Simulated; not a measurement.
# How well the gap of InGaP2 (zincblende [001] superlattice) (Pmm2) can be computed, part 2 of 2

The study climbs from cheap functionals to G0W0 on InGaP2 (zincblende [001] superlattice) (Pmm2) and then asks what each convergence step is worth.

Density functionals, hybrids, G0W0, plane waves, PAW. Known limits of the many-body steps: not at the basis limit; no spin-orbit coupling; coarse k mesh.

So far. Step 4 (HSE06): The gap stands +0.95 eV against PBEsol. Step 5 (G0W0, 4×4×4 mesh, 44 empty bands, screening to 36 eV …): The gap on the mesh goes from 0.89 eV to 1.65 eV, a correction of +0.76 eV. Between the two edge states, bare exchange in place of the xc potential would open the gap by 5.87 eV, and correlation takes back 5.11 eV.

The structure was built from a prototype and need not be the compound's stable phase.

## 6. G0W0, 4×4×4 mesh, 175 empty bands, screening to 90 eV, PAW set soft_1 files

Level of this step: G0W0 on PBEsol, plane waves, PAW; PAW set soft_1.

Bands and screening cutoff are moved together, since each hides the error of the other.

input.yaml reads:

```yaml
crystal:
  lattice:
    - [3.9934977685, 0.0, 0.0]
    - [0.0, 3.9912654442, 0.0]
    - [0.0, 0.0, 5.684030247]
  atoms:
    - { symbol: Ga, position: [0.0, 0.0, 0.1160816638] }
    - { symbol: P, position: [0.5, 0.0, 0.3446070586] }
    - { symbol: In, position: [0.5, 0.5, 0.6160108599] }
    - { symbol: P, position: [0.0, 0.5, 0.8870576487] }
kpoints:
  mp_grid: { grid: [4, 4, 4] }
hamiltonian:
  xc: pbesol
  pseudopotentials: { kind: paw, paw: { folder: soft_1 }, xc_functional: pbe }
scf:
  occupations: { method: fixed }
gw:
  n_empty_bands: 175
  ecut_chi: 90.0
  qp_bands: [v2, c2]
  qp_kpoints: band_edges
  screening: { model: contour_deformation }
```

Command:

```sh
dft run input.yaml --threads 4 --pin off --max-ram 17510MiB --backend cpu --events-out ev --progress --plain --runs-dir out
```

Numbers of over 12 decimals in the logs are rounded to 6 here.

What it wrote:

```text
[...]
Crystal: 4 atoms, lattice volume = 90.598 Å³
Basis set: ecut = 420 eV, 1787 PW (Γ)
Bands: 22, of which v1, the nominal top of the filled ones, is band 18 counted from 1 (17 counted from 0)
Symmetry: 4 space group operations
[...]
k-points: 27 of 64 (time reversal used)
[...]
SCF iter   1: F=—  HF=-10750.188227 eV  |F-HF|=—  |Δ(HF+E_count)|=         —  Δρ=3.88e-2  dr2=1.41e0  ethr=3.10e-3  ⟨swp⟩=5.2  Hψ=2628  notcnv=0  defer=45
[...]
SCF iter   8: F=-10749.802777 eV  HF=-10749.802777 eV  |F-HF|=1.07e-7  |Δ(HF+E_count)|=   2.05e-6  Δρ=1.02e-5  dr2=6.01e-8  ethr=2.78e-10  ⟨swp⟩=8.0  Hψ=2942  notcnv=0
SCF 1 converged in 8 iterations: F = -10749.802777 eV  dr2 = 6.01e-8
[...]
G₀W₀ screening: q 1/27
[... further progress lines ...]
SCF converged after 8 iterations
Free energy (F): -10749.802777 eV
[...]
Internal energy: -10749.802777 eV  (E = F + TS)
E sigma→0 (E₀):  -10749.802777 eV
Fermi energy:    7.061292 eV
[...]
--- Band table (eV; the first three rows and the last of 27) ---
  k-point 0: bands = [... 14 lower, 4.4298, 6.8585, 7.0541, 7.0613, 7.9510, 8.6660, 9.0187, 10.9419]
  k-point 1: bands = [... 14 lower, 4.6601, 5.3582, 6.4911, 6.4982, 8.6707, 8.9978, 9.8504, 10.4342]
  k-point 2: bands = [... 14 lower, 5.0734, 5.0825, 5.8083, 5.8149, 9.0667, 9.1019, 10.2519, 10.6982]
  k-point 26: bands = [... 14 lower, 3.6406, 3.7637, 3.7958, 3.7961, 11.3909, 11.3918, 11.4772, 11.5994]
[...]
0    17      7.0541   -16.9228     1.3885   -15.2116  0.7481     6.7283     6.7315  root
     0    18      7.0613   -16.9207     1.3871   -15.2111  0.7481     6.7357     6.7389  root
     0    19      7.9510   -10.3008    -3.7586   -14.4600  0.7652     8.3567     8.3515  root
     0    20      8.6660    -7.2197    -3.6919   -11.0454  0.7734     8.8002     8.7997  root
     3    17      5.7790   -15.6966     1.5328   -13.8182  0.7436     5.4293     5.4335  root
     3    18      6.8072   -16.7732     1.4889   -14.9511  0.7464     6.4705     6.4740  root
     3    19      8.8771    -7.8700    -3.9268   -12.0699  0.7642     9.1526     9.1502  root
     3    20      9.8077    -9.0157    -4.1469   -13.5042  0.7589    10.1534    10.1493  root
     4    17      6.3798   -16.3069     1.4193   -14.5544  0.7471     6.0431     6.0466  root
     4    18      6.4788   -16.4850     1.5906   -14.5475  0.7446     6.1280     6.1320  root
     4    19      8.6688    -8.7589    -3.8797   -12.9810  0.7650     9.0151     9.0113  root
     4    20      9.5547    -7.8243    -4.0775   -12.1734  0.7657     9.8286     9.8262  root
     8    17      5.9626   -16.2023     1.6125   -14.2419  0.7437     5.6107     5.6148  root
     8    18      6.3078   -16.4198     1.7104   -14.3533  0.7422     5.9474     5.9517  root
     8    19      8.1686    -9.0666    -3.7213   -13.1333  0.7679     8.5177     8.5140  root
     8    20      8.6830    -9.2610    -3.8980   -13.4998  0.7690     9.0274     9.0238  root
     9    17      5.7770   -15.6944     1.5335   -13.8152  0.7436     5.4272     5.4314  root
     9    18      6.8139   -16.7718     1.4878   -14.9510  0.7464     6.4774     6.4809  root
     9    19      8.8890    -7.8687    -3.9290   -12.0711  0.7642     9.1647     9.1623  root
     9    20      9.8142    -9.0137    -4.1486   -13.5040  0.7589    10.1598    10.1558  root
    14    17      5.7167   -16.1237     1.7194   -14.0386  0.7407     5.3463     5.3511  root
    14    18      6.0680   -16.1752     1.5784   -14.2430  0.7446     5.7099     5.7141  root
    14    19      9.9478    -8.1648    -4.1373   -12.6444  0.7604    10.2941    10.2900  root
    14    20      9.9638    -8.5227    -4.2056   -13.0743  0.7593    10.3139    10.3097  root
[...]
22    17      5.0247   -15.7951     1.9522   -13.4478  0.7340     4.6234     4.6296  root
    22    18      5.2380   -15.8432     1.9137   -13.5449  0.7354     4.8476     4.8534  root
    22    19      9.3673    -7.6762    -3.9405   -11.8547  0.7693     9.6070     9.6052  root
    22    20      9.3780    -7.5473    -3.8906   -11.6713  0.7689     9.6130     9.6114  root
    24    17      4.4781   -15.6557     2.1925   -13.0568  0.7253     4.0647     4.0717  root
    24    18      4.6774   -15.6622     2.1717   -13.0869  0.7259     4.2667     4.2738  root
    24    19      8.5630    -6.7761    -3.6735   -10.5657  0.7785     8.6794     8.6791  root
    24    20      8.5640    -6.7757    -3.6737   -10.5656  0.7785     8.6805     8.6801  root
```

Wall time 2.4 min (4 threads of Arm Neoverse N1, shared host); peak memory 0.91 GiB; 9 min of CPU time.

This step gave:

| Quantity | Value |
| --- | --- |
| bands summed | 193 |
| RPA ε∞ on this mesh (eigenvalues) | 15.61, 20.61, 20.74 |
| plane waves in the screening matrix | 181 |
| q-points in the mesh | 64 |
| G0W0 gap on the mesh | 1.613 eV |
| k of the valence top | 0, 0, 0 |
| k of the conduction bottom | 0, 0, 0 |
| starting gap on the mesh | 0.8897 eV |
| Z at the valence top | 0.7481 |
| Z at the conduction bottom | 0.7652 |
| least direct G0W0 gap on the computed points | 1.613 eV |

Against the run with 4×4×4 mesh, 44 empty bands, screening to 36 eV, PAW set soft_1 files, the gap moves by −0.03 eV.

Limits: finite bands, cutoff and mesh; no spin-orbit coupling; coarse k mesh. v1 is the top filled band, c1 the lowest empty one. Levels before and after the correction, in eV, zero at the valence-band top of each column:

```
           conduction bottom  valence top
Kohn-Sham               0.89         0.00
     G0W0               1.61         0.00
```

```
           level  occupation  energy (eV)
Kohn-Sham   Γ v2           2       -0.007
Kohn-Sham   Γ v1           2        0.000
Kohn-Sham   Γ c1           0        0.890
Kohn-Sham   Γ c2           0        1.605
     G0W0   Γ v2           2       -0.007
     G0W0   Γ v1           2        0.000
     G0W0   Γ c1           0        1.613
     G0W0   Γ c2           0        2.061
```

The parts of the quasiparticle energy at the two band edges (eV; QP = start + Σx + Σc − Vxc):

```
      run               edge  start      Σx     Σc     Vxc     Z    QP
 62 bands        valence top   7.06  -16.92   1.91  -15.21  0.76  7.26
 62 bands  conduction bottom   7.95  -10.30  -3.20  -14.46  0.77  8.91
193 bands        valence top   7.06  -16.92   1.39  -15.21  0.75  6.74
193 bands  conduction bottom   7.95  -10.30  -3.76  -14.46  0.77  8.35
```

## 7. The ladder

Times are wall times on 4 threads of Arm Neoverse N1, shared host, good to a factor of about two. G0W0 rows are gaps on the mesh, lowered by the amount that the mesh misses the start's edges, a rough step that assumes the same correction there.

```
                        level  gap (eV)  least direct gap (eV)     time
                       PBEsol      0.90                   0.90     11 s
                   PBEsol+SOC      0.87                   0.87     36 s
                        HSE06      1.84                   1.84     81 s
 G0W0@PBEsol (44 empty bands)      1.65                      -     42 s
G0W0@PBEsol (175 empty bands)      1.61                      -  2.4 min
```

## 8. Adding up the best estimate

```
                                                                   term      eV  running total (eV)
                                             G0W0 on the mesh, top rung   1.613               1.613
to the limit, by a line in one over the bands through the two top rungs  −0.016               1.597
                                         spin-orbit change, from PBEsol  −0.027               1.570
```

## 9. Summary of results

```yaml
pbesol_gap: 0.90 eV, direct
hse06: 1.84 eV
g0w0_top_rung_on_the_mesh: 1.61 eV
best_estimate_g0w0_pbesol_with_spin_orbit_change: 1.57 eV
gw_settings_of_the_top_rung: 4×4×4 mesh, 175 empty bands, screening to 90 eV, PAW set soft_1 files
known_limits: one-shot GW, static lattice; one k mesh, untested; coarse k mesh
```

What this shows: The best estimate for G0W0@PBEsol is 1.57 eV, direct on the mesh, against 0.87 eV at the start (both with spin-orbit coupling). The limit rests on the two highest rungs, unchecked by another pair. Among the functionals HSE06 comes nearest: +0.25 eV from the estimate without its spin-orbit term (1.60 eV). All runs took 5.3 min, 60 % of it in G0W0. The 4×4×4 mesh is coarse for this cell (its supercell is 16 Å along the shortest edge). The RPA ε∞ on it, from the PBEsol start, is 15.61, 20.61 and 20.74; such meshes misread the long-range screening, most where the gap is narrow.

[Paths, hosts, dates, memory and timing lines, banners, echoed tables and standing remarks are left out of the program output.]

[Logs are printed without paths, hosts, clocks, repeated set-up lines and the standing remarks that a program may print on its own settings, such as how far it seeks lower states.]

[Runs of the session that timed out or met a known fault of the program may be left out.]

[Cells called generated may have been cut or substituted from an entry of the Crystallography Open Database or the Materials Project.]

[Hosts, paths, dates, database ids (printed as entryN), source tags and the programs' standing remarks are cut or masked in the printed files.]
